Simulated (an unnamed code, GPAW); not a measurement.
Records of electronic-structure calculations.

**A Sb chain with a Pd atom on top of one atom: transmission at several levels**

The cell holds 10 atoms: 9 Sb and 1 Pd. Its edges and angles: a = 9.000 Å, b = 9.000 Å, c = 24.750 Å, α = 90.0°, β = 90.0°, γ = 90.0°. Regions: left lead, 4 atoms (4 Sb); channel, 2 atoms (1 Sb and 1 Pd); right lead, 4 atoms (4 Sb). Vacuum lies along a and b. The structure is stacked along c, and the current runs across the ab planes.

```xyz
10
Lattice="9.0000 0.0000 0.0000 0.0000 9.0000 0.0000 0.0000 0.0000 24.7500" Properties=species:S:1:pos:R:3
Sb    4.5000    4.5000    1.3750
Sb    4.5000    4.5000    4.1250
Sb    4.5000    4.5000    6.8750
Sb    4.5000    4.5000    9.6250
Sb    4.5000    4.5000   12.3750
Pd    7.0115    4.5000   12.3750
Sb    4.5000    4.5000   15.1250
Sb    4.5000    4.5000   17.8750
Sb    4.5000    4.5000   20.6250
Sb    4.5000    4.5000   23.3750
```

```
method                                             : GPAW LCAO, PAW setups; Landauer transmission from Green's functions with principal layers (ASE), zero bias
program                                            : GPAW 26.7.0
settings of one run                                : DZP basis, PBE, grid spacing 0.2 Å, smearing width 0.1 eV, energies (-3, 3, 0.075) eV, broadening 0.0001 eV, 1×1×3 SCF mesh, 20 k-points along the leads, period 5.5 Å, temperature 300 K, bias (0.1, 0.2, 0.5, 1, 1.5, 2) V
cost                                               : 8 runs, 5.2 min in all on 2 threads of Arm Neoverse V2, shared host (the runs of this entry)
notes                                              : The geometry was built from estimated bond lengths and not relaxed, so the numbers describe this model structure. The run had no spin polarisation, so a magnetic state, which chains and small molecules with open shells often have, wasn’t tested. Spin-orbit coupling is left out, which matters for the heavy atoms here. The currents use the zero-bias T(E) throughout, which holds only while the bias is small against the distance to the nearest feature.
conductance                                        : 2.96 G₀
transmission at the Fermi level, mean of the spins : 2.96
thermopower                                        : about 0 (under 1.5 μV/K)
```

In the dzp basis the junction conducts 2.96 G₀ at 300 K, with T = 2.96 a spin at the Fermi level; the sz basis reaches that conductance within 10 %. At the Fermi level the three most open eigenchannels pass 1.00, 0.99 and 0.97.

[Logs are printed without paths, hosts, clocks, repeated set-up lines and the standing remarks that a program may print on its own settings, such as how far it seeks lower states.]

[Hosts, paths, dates, database ids (printed as entryN), source tags and the programs' standing remarks are cut or masked in the printed files.]
